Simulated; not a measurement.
# Simulated STM of Mo(110)-(rectangular two-atom cell)-Sb, longbridge site, part 2 of 2

Aim: Tersoff-Hamann images and vacuum spectra of Mo(110)-(rectangular two-atom cell)-Sb, longbridge site.

Plane-wave DFT, PBE, built-in PAW (the session's first sound run).

So far, work function, upper face (eV): step 2 (relaxing the slab) 4.70.

### Step 3. Band densities for the images (continued)

Band density in the ca plane at fractional y = 0.000, with atoms of Mo and Sb within 0.2 Å of it.

Values in Å⁻³, 7 rows by 16 columns, each cell a mean:
```
0.27 0.08 0.03 0.04 0.13 0.10 0.04 0.04 0.04 0.06 0.06 0.01 0.00 0.00 0.00 0.00
0.09 0.03 0.04 0.04 0.05 0.04 0.05 0.06 0.06 0.07 0.03 0.00 0.00 0.00 0.00 0.00
0.06 0.04 0.13 0.07 0.04 0.04 0.13 0.18 0.06 0.03 0.01 0.00 0.00 0.00 0.00 0.00
0.06 0.07 0.18 0.12 0.04 0.04 0.25 0.31 0.08 0.02 0.01 0.00 0.00 0.00 0.00 0.00
0.06 0.03 0.09 0.05 0.04 0.04 0.09 0.12 0.06 0.04 0.02 0.00 0.00 0.00 0.00 0.00
0.13 0.04 0.03 0.04 0.07 0.05 0.05 0.05 0.06 0.07 0.05 0.00 0.00 0.00 0.00 0.00
0.31 0.10 0.02 0.04 0.16 0.12 0.04 0.04 0.04 0.07 0.07 0.01 0.00 0.00 0.00 0.00
```
Columns run along c (16.0 Å, from fractional 0.32 to 0.93 of the cell), rows up along a (4.5 Å). Atoms in or near the plane, at fractional coordinates: Mo at (0.32, 0.00), Mo at (0.41, 0.50), Mo at (0.49, 0.00), Mo at (0.58, 0.50), Sb at (0.66, 0.00).

By hand: a state at energy E under a flat barrier decays with κ = 0.512 √(barrier in eV) Å⁻¹. For the window at +0.2 V the mean barrier is 4.70 − (+0.10) = 4.60 eV, so κ = 1.10 Å⁻¹ for states at the zone centre; the fit gives 1.20 Å⁻¹. It is larger, as for states with momentum along the surface, which decay faster.

Over the biases and setpoints the corrugation runs from 0.39 to 0.92 Å.

### Step 4. Another functional: hamiltonian.xc = "r2scan"

This step: plane-wave DFT, r2SCAN, built-in PAW; Tersoff-Hamann images, but for the change named below.

The geometry is kept and the functional is r2SCAN; other changes against the main runs: but for the change named below files and cutoff 420 → 500.

input.yaml reads:

```yaml
crystal:
  lattice:
    - [4.4547727215, 0.0, 0.0]
    - [0.0, 3.15, 0.0]
    - [0.0, 0.0, 26.2213855392]
  atoms:
    - { symbol: Mo, position: [0.0, 0.0, 0.3241628856] }
    - { symbol: Mo, position: [0.5, 0.5, 0.3241628856] }
    - { symbol: Mo, position: [0.0, 0.5, 0.4091082962] }
    - { symbol: Mo, position: [0.5, 0.0, 0.4091082962] }
    - { symbol: Mo, position: [0.0, 0.0, 0.4936090602] }
    - { symbol: Mo, position: [0.5, 0.5, 0.4953563208] }
    - { symbol: Mo, position: [0.0, 0.5, 0.5767211046] }
    - { symbol: Mo, position: [0.5, 0.0, 0.5811731619] }
    - { symbol: Sb, position: [0.0, 0.0, 0.6640223354] }
kpoints:
  mp_grid: { grid: [14, 20, 1] }
hamiltonian:
  xc: r2scan
scf:
  occupations: { method: fermi_dirac, width: 0.05 }
  convergence: { dr2_threshold: 1.0e-09 }
  n_extra_bands: 20
efield:
  axis: 3
  dipole_correction: true
  ramp_position: 0.97
  ramp_width: 0.06
output:
  band_densities: [{ e_range: [-0.7, 0] }, { e_range: [0, 0.7] }]
  write_potential: true
  write_density: true
  volumetric_format: npy
```

Run with:

```bash
$ dft run input.yaml --threads 4 --pin off --max-ram 6144MiB --backend cpu --events-out ev --progress --plain --runs-dir out
```

The job ended after 2.6 min (4 threads of Intel Xeon Platinum 8375C at 2.90GHz (Ice Lake), shared host; peak memory 4.1 GiB; 10 min of CPU time).

Numbers from this step:

```yaml
energy_at_zero_smearing: -46236.3787 eV
work_function_upper_face: 4.904 eV
work_function_lower_face: 4.684 eV
dipole_along_the_normal: -0.01710 e·Å
decay_constant_at_minus_0p7_v: 1.336 Å⁻¹
decay_constant_at_plus_0p7_v: 1.210 Å⁻¹
step_between_the_vacuum_levels: 0.2205 eV
```

Tip height over the top atom over a1 and a2. Constant current at the density 2.135e-05 e/Å^3, sample bias -0.7 V.

Values in Å, 12 rows by 16 columns, each cell a mean:
```
3.75 3.74 3.70 3.64 3.56 3.46 3.34 3.23 3.19 3.24 3.35 3.47 3.57 3.65 3.71 3.74
3.73 3.72 3.68 3.62 3.54 3.43 3.31 3.21 3.16 3.22 3.33 3.44 3.55 3.63 3.69 3.72
3.69 3.68 3.64 3.58 3.49 3.39 3.27 3.16 3.11 3.17 3.28 3.40 3.50 3.59 3.64 3.68
3.64 3.63 3.59 3.52 3.44 3.33 3.21 3.10 3.05 3.11 3.22 3.34 3.45 3.53 3.59 3.63
3.59 3.58 3.54 3.47 3.38 3.27 3.15 3.04 2.99 3.05 3.16 3.29 3.39 3.48 3.54 3.58
3.56 3.55 3.51 3.44 3.35 3.24 3.12 3.00 2.96 3.01 3.13 3.25 3.36 3.45 3.51 3.55
3.57 3.56 3.52 3.45 3.36 3.25 3.13 3.02 2.97 3.03 3.14 3.27 3.37 3.46 3.52 3.56
3.61 3.60 3.56 3.50 3.41 3.30 3.18 3.07 3.02 3.08 3.19 3.31 3.42 3.50 3.57 3.60
3.67 3.65 3.61 3.55 3.47 3.36 3.24 3.13 3.08 3.14 3.25 3.37 3.48 3.56 3.62 3.65
3.71 3.70 3.66 3.60 3.52 3.41 3.29 3.18 3.14 3.19 3.31 3.42 3.53 3.61 3.67 3.70
3.74 3.73 3.69 3.64 3.55 3.45 3.33 3.22 3.18 3.23 3.34 3.46 3.56 3.64 3.70 3.73
3.76 3.75 3.71 3.65 3.57 3.46 3.35 3.24 3.19 3.25 3.36 3.48 3.58 3.66 3.71 3.75
```
Columns: a1 from 0 to 0.944; rows upwards: a2 from 0 to 0.958.

Tip height over the top atom over a1 and a2. Constant current at the density 1.118e-05 e/Å^3, sample bias +0.7 V.

Values in Å, 12 rows by 16 columns, each cell a mean:
```
3.65 3.64 3.62 3.58 3.52 3.47 3.41 3.36 3.35 3.37 3.41 3.47 3.53 3.58 3.62 3.64
3.64 3.63 3.60 3.57 3.51 3.45 3.40 3.35 3.34 3.36 3.40 3.46 3.52 3.57 3.61 3.63
3.62 3.61 3.59 3.55 3.50 3.44 3.38 3.34 3.32 3.34 3.39 3.44 3.50 3.55 3.59 3.62
3.60 3.59 3.57 3.53 3.48 3.42 3.36 3.32 3.30 3.32 3.37 3.42 3.48 3.53 3.57 3.60
3.59 3.58 3.55 3.51 3.46 3.40 3.35 3.30 3.29 3.31 3.35 3.41 3.47 3.52 3.56 3.58
3.58 3.57 3.54 3.50 3.45 3.39 3.34 3.30 3.28 3.30 3.34 3.40 3.46 3.51 3.55 3.57
3.58 3.57 3.55 3.51 3.46 3.40 3.34 3.30 3.28 3.30 3.35 3.40 3.46 3.51 3.55 3.57
3.60 3.59 3.56 3.52 3.47 3.41 3.35 3.31 3.30 3.32 3.36 3.42 3.47 3.52 3.56 3.59
3.61 3.60 3.58 3.54 3.49 3.43 3.37 3.33 3.31 3.33 3.38 3.43 3.49 3.54 3.58 3.61
3.63 3.62 3.60 3.56 3.51 3.45 3.39 3.35 3.33 3.35 3.39 3.45 3.51 3.56 3.60 3.62
3.65 3.64 3.61 3.57 3.52 3.46 3.40 3.36 3.34 3.36 3.41 3.47 3.53 3.58 3.61 3.64
3.65 3.64 3.62 3.58 3.53 3.47 3.41 3.36 3.35 3.37 3.41 3.47 3.53 3.58 3.62 3.65
```
Columns: a1 from 0 to 0.944; rows upwards: a2 from 0 to 0.958.

The work function comes to 4.90 eV, +0.21 eV from the first level.

### Step 5. Another functional: hamiltonian.xc = "lda"

This step: plane-wave DFT, LDA, built-in PAW; Tersoff-Hamann images, but for the change named below.

The geometry is kept and the functional is LDA; other changes against the main runs: but for the change named below files.

input.yaml: that of step 4 with these lines changed.

```diff
@@ -18,3 +18,3 @@
 hamiltonian:
-  xc: r2scan
+  xc: lda
 scf:
```

Run time: 80 s. Hardware: 4 threads; peak memory 2.9 GiB.

This step gave:

```yaml
energy_at_zero_smearing: -45074.5570 eV
work_function_upper_face: 4.939 eV
dipole_along_the_normal: -9.01e-4 e·Å
decay_constant_at_minus_0p7_v: 1.305 Å⁻¹
decay_constant_at_plus_0p7_v: 1.191 Å⁻¹
```

Tip height over the top atom over a1 and a2. Constant current at the density 2.737e-05 e/Å^3, sample bias -0.7 V.

Ten even steps from '_' (2.98 Å) to '@' (3.75 Å):
```
@@@@@@@@@@%%%%####**++++==----::----==++++**####%%%%@@@@@@@@
@@@@@@@@@@%%%%####**++====--::::::--====++**####%%%%@@@@@@@@
@@@@@@@@@@%%%%####**++==----::::::----==++**####%%%%@@@@@@@@
@@@@@@@@%%%%%%##****++==----::::::----==++****##%%%%%%@@@@@@
@@@@@@%%%%%%####**++++==--::::::::::--==++++**####%%%%%%@@@@
@@@@%%%%%%####****++==----::......::----==++****####%%%%%%@@
%%%%%%%%%%####**++++==--::::......::::--==++++**####%%%%%%%%
%%%%%%%%####****++====--::....__....::--====++****####%%%%%%
%%%%########**++++==--::::..______..::::--==++++**########%%
##########****++++==--::..__________..::--==++++****########
##########****++====--::..__________..::--====++****########
########******++====--::..__________..::--====++******######
##########****++====--::..__________..::--====++****########
##########****++++==--::..__________..::--==++++****########
%%%%########**++++==--::::..______..::::--==++++**########%%
%%%%%%%%####****++====--::....__....::--====++****####%%%%%%
%%%%%%%%%%####**++++==--::::......::::--==++++**####%%%%%%%%
@@@@%%%%%%####****++==----::......::----==++****####%%%%%%@@
@@@@@@%%%%%%####**++++==--::::::::::--==++++**####%%%%%%@@@@
@@@@@@@@%%%%%%##****++==----::::::----==++****##%%%%%%@@@@@@
@@@@@@@@@@%%%%####**++==----::::::----==++**####%%%%@@@@@@@@
@@@@@@@@@@%%%%####**++====--::::::--====++**####%%%%@@@@@@@@
@@@@@@@@@@%%%%####**++++==----::----==++++**####%%%%@@@@@@@@
@@@@@@@@@@%%%%####**++++==----::----==++++**####%%%%@@@@@@@@
```
Columns: a1 from 0 to 0.967; rows upwards: a2 from 0 to 0.958.

Tip height over the top atom over a1 and a2. Constant current at the density 2.013e-05 e/Å^3, sample bias +0.7 V.

Ten even steps from '_' (3.28 Å) to '@' (3.65 Å):
```
@@@@@@@@%%%%####**++==--::::......::::--==++**####%%%%@@@@@@
@@@@@@@@%%%%##****++==--::::......::::--==++****##%%%%@@@@@@
@@@@@@@@%%%%##****++==--::::......::::--==++****##%%%%@@@@@@
@@@@@@@@%%%%##**++====--::..........::--====++**##%%%%@@@@@@
@@@@@@%%%%####**++==----::..........::----==++**####%%%%@@@@
@@@@@@%%%%####**++==--::::....__....::::--==++**####%%%%@@@@
@@%%%%%%%%##****++==--::....______....::--==++****##%%%%%%%%
%%%%%%%%####**++====--::..__________..::--====++**####%%%%%%
%%%%%%%%####**++==----::..__________..::----==++**####%%%%%%
%%%%%%####****++==--::::..__________..::::--==++****####%%%%
%%%%%%####****++==--::....__________....::--==++****####%%%%
%%%%%%####****++==--::....__________....::--==++****####%%%%
%%%%%%####****++==--::....__________....::--==++****####%%%%
%%%%%%####****++==--::::..__________..::::--==++****####%%%%
%%%%%%%%####**++==----::..__________..::----==++**####%%%%%%
%%%%%%%%####**++====--::..__________..::--====++**####%%%%%%
@@%%%%%%%%##****++==--::....______....::--==++****##%%%%%%%%
@@@@@@%%%%####**++==--::::....__....::::--==++**####%%%%@@@@
@@@@@@%%%%####**++==----::..........::----==++**####%%%%@@@@
@@@@@@@@%%%%##**++====--::..........::--====++**##%%%%@@@@@@
@@@@@@@@%%%%##****++==--::::......::::--==++****##%%%%@@@@@@
@@@@@@@@%%%%##****++==--::::......::::--==++****##%%%%@@@@@@
@@@@@@@@%%%%####**++==--::::......::::--==++**####%%%%@@@@@@
@@@@@@@@@@%%####**++==--::::......::::--==++**####%%@@@@@@@@
```
Columns: a1 from 0 to 0.967; rows upwards: a2 from 0 to 0.958.

The work function comes to 4.94 eV, +0.24 eV from the first level.

### Step 6. A changed input

This step: plane-wave DFT, PBE, built-in PAW; Tersoff-Hamann images.

A run with a changed input: it repeats the earlier run that gave the images with kpoints.mp_grid.grid from [14, 20, 1] to [4, 5, 1]; its output block differs too.

input.yaml: that of step 5 with these lines changed.

```diff
@@ -16,5 +16,5 @@
 kpoints:
-  mp_grid: { grid: [14, 20, 1] }
+  mp_grid: { grid: [4, 5, 1] }
 hamiltonian:
-  xc: lda
+  xc: pbe
 scf:
```

Run time: 8.9 s. Hardware: 4 threads; peak memory 1.1 GiB.

```csv
quantity,this run,earlier run,difference
"work function, upper face (eV)",4.731,4.698,0.033
"work function, lower face (eV)",4.585,4.633,-0.047
dipole along the normal (e·Å),-0.01129,-0.005055,-0.0062
decay constant at -0.7 V (Å⁻¹),1.259,1.269,-0.010
"corrugation at -0.7 V, setpoint from 3.5 Å (Å)",0.7882,0.8015,-0.013
decay constant at +0.7 V (Å⁻¹),1.155,1.153,0.0021
"corrugation at +0.7 V, setpoint from 3.5 Å (Å)",0.2966,0.4112,-0.11
```

What moves beyond 0.01 in its unit (for the dipole 0.5 % and 5e-5 e·Å, for corrugations under 0.1 Å a tenth of their size): dipole along the normal (-0.00624 e·Å), corrugation at +0.7 V, setpoint from 3.5 Å (-0.115 Å), work function, lower face (-0.0474 eV), work function, upper face (+0.033 eV) and corrugation at -0.7 V, setpoint from 3.5 Å (-0.0133 Å), among others.

The change shows in the results, which are not taken further.

### Step 7. A changed input: basis.ecutwfc = "51.4 Ry"

Another changed input: it repeats the earlier run that gave the images with basis.ecutwfc to 51.4 Ry; its output block differs too.

input.yaml: that of step 6 with these lines changed.

```diff
@@ -16,3 +16,3 @@
 kpoints:
-  mp_grid: { grid: [4, 5, 1] }
+  mp_grid: { grid: [14, 20, 1] }
 hamiltonian:
@@ -33 +33,3 @@
   volumetric_format: npy
+basis:
+  ecutwfc: "51.4 Ry"
```

Wall time 2.8 min (4 threads); peak memory 5.8 GiB.

This step gave:

```
energy at zero smearing        : -46129.4116 eV
work function, upper face      : 4.698 eV
work function, lower face      : 4.633 eV
dipole along the normal        : -0.005063 e·Å
decay constant at -0.7 V       : 1.268 Å⁻¹
decay constant at +0.7 V       : 1.152 Å⁻¹
step between the vacuum levels : 0.06529 eV
```

Tip height over the top atom over a1 and a2. Constant current at the density 3.029e-05 e/Å^3, sample bias -0.7 V.

Ten even steps from '_' (2.96 Å) to '@' (3.76 Å), each cell a mean:
```
@@@@@@@@%%##**++==--::--==++**##%%@@@@@@
@@@@@@@@%%##**++==--::--==++**##%%@@@@@@
@@@@@@%%%%##**++==--::--==++**##%%%%@@@@
@@@@@@%%%%##**==--::::::--==**##%%%%@@@@
@@@@%%%%##**++==--::::::--==++**##%%%%@@
%%%%%%%%##**++==--::..::--==++**##%%%%%%
%%%%%%####**++--::......::--++**####%%%%
%%%%####**++==--::..__..::--==++**####%%
########**++==--..______..--==++**######
######****++==::..______..::==++****####
######****++==::..______..::==++****####
######****++==::..______..::==++****####
########**++==--..______..--==++**######
%%%%####**++==--::..__..::--==++**####%%
%%%%%%##****++--::......::--++****##%%%%
%%%%%%####**++==::......::==++**####%%%%
@@@@%%%%##**++==--::..::--==++**##%%%%@@
@@@@@@%%####**==--::::::--==**####%%@@@@
@@@@@@%%%%##**++--::::::--++**##%%%%@@@@
@@@@@@@@%%##**++==--::--==++**##%%@@@@@@
@@@@@@@@%%##**++==--::--==++**##%%@@@@@@
@@@@@@@@%%##**++==--::--==++**##%%@@@@@@
```
Columns: a1 from 0 to 0.95; rows upwards: a2 from 0 to 0.967.

Tip height over the top atom over a1 and a2. Constant current at the density 2.071e-05 e/Å^3, sample bias +0.7 V.

Values in Å, 12 rows by 16 columns, each cell a mean:
```
3.66 3.65 3.62 3.58 3.52 3.45 3.39 3.34 3.33 3.35 3.40 3.46 3.54 3.59 3.63 3.65
3.65 3.64 3.61 3.57 3.51 3.44 3.38 3.33 3.32 3.34 3.39 3.45 3.53 3.58 3.62 3.64
3.64 3.62 3.60 3.56 3.49 3.43 3.36 3.32 3.30 3.32 3.37 3.44 3.51 3.56 3.60 3.63
3.62 3.61 3.58 3.54 3.47 3.41 3.35 3.30 3.28 3.30 3.36 3.42 3.49 3.55 3.58 3.61
3.60 3.59 3.56 3.52 3.45 3.39 3.33 3.28 3.26 3.29 3.34 3.40 3.48 3.53 3.57 3.59
3.59 3.58 3.55 3.51 3.45 3.38 3.32 3.27 3.25 3.28 3.33 3.39 3.47 3.52 3.56 3.59
3.60 3.58 3.56 3.51 3.45 3.38 3.32 3.27 3.26 3.28 3.33 3.39 3.47 3.52 3.56 3.59
3.61 3.60 3.57 3.53 3.46 3.40 3.33 3.29 3.27 3.29 3.34 3.41 3.48 3.53 3.57 3.60
3.63 3.61 3.59 3.54 3.48 3.42 3.35 3.31 3.29 3.31 3.36 3.43 3.50 3.55 3.59 3.62
3.64 3.63 3.60 3.56 3.50 3.43 3.37 3.32 3.31 3.33 3.38 3.44 3.52 3.57 3.61 3.63
3.66 3.64 3.62 3.58 3.51 3.45 3.39 3.34 3.32 3.35 3.40 3.46 3.53 3.58 3.62 3.65
3.66 3.65 3.62 3.58 3.52 3.46 3.39 3.35 3.33 3.35 3.40 3.47 3.54 3.59 3.63 3.65
```
Columns: a1 from 0 to 0.95; rows upwards: a2 from 0 to 0.967.

```csv
quantity,this run,earlier run,difference
"work function, upper face (eV)",4.698,4.698,1.5e-4
"work function, lower face (eV)",4.633,4.633,5.1e-5
dipole along the normal (e·Å),-0.005063,-0.005055,-8.0e-6
decay constant at -0.7 V (Å⁻¹),1.268,1.269,-8.3e-4
"corrugation at -0.7 V, setpoint from 3.5 Å (Å)",0.8033,0.8015,0.0019
decay constant at +0.7 V (Å⁻¹),1.152,1.153,-9.1e-4
"corrugation at +0.7 V, setpoint from 3.5 Å (Å)",0.4144,0.4112,0.0032
```

Nothing in the table moves by 0.01 in its unit (for the dipole 0.5 % and 5e-5 e·Å).

### Step 8. What came out

```
work function                                                         : 4.70 eV
filled states, sample bias -0.2 V, setpoint the mean density at 3.5 Å : corrugation 0.92 Å, highest over Sb
filled states, sample bias -0.7 V, setpoint the mean density at 3.5 Å : corrugation 0.80 Å, highest over Sb
filled states, sample bias -1.5 V, setpoint the mean density at 3.5 Å : corrugation 0.68 Å, highest over Sb
empty states, sample bias +0.2 V, setpoint the mean density at 3.5 Å  : corrugation 0.44 Å, highest over Sb
empty states, sample bias +0.7 V, setpoint the mean density at 3.5 Å  : corrugation 0.41 Å, highest over Sb
empty states, sample bias +1.5 V, setpoint the mean density at 3.5 Å  : corrugation 0.39 Å, highest over Sb
```

The bright spots lie over Sb in the filled states and over Sb in the empty states, with corrugations from 0.39 to 0.92 Å. Between 3 and 5 Å the density falls as exp(−2κz) with κ from 1.10 to 1.29 Å⁻¹, so the current drops by a factor of 9.0 to 13 per ångström. The Tersoff-Hamann model takes an s-wave tip and leaves out forces between tip and sample. The in-plane cell was held at the value typed in, not relaxed. Spin-orbit coupling is left out, which matters for the bands of elements this heavy.

[Logs are printed without paths, hosts, clocks, repeated set-up lines and the standing remarks that a program may print on its own settings, such as how far it seeks lower states.]

[Hosts, paths, dates, database ids (printed as entryN), source tags and the programs' standing remarks are cut or masked in the printed files.]
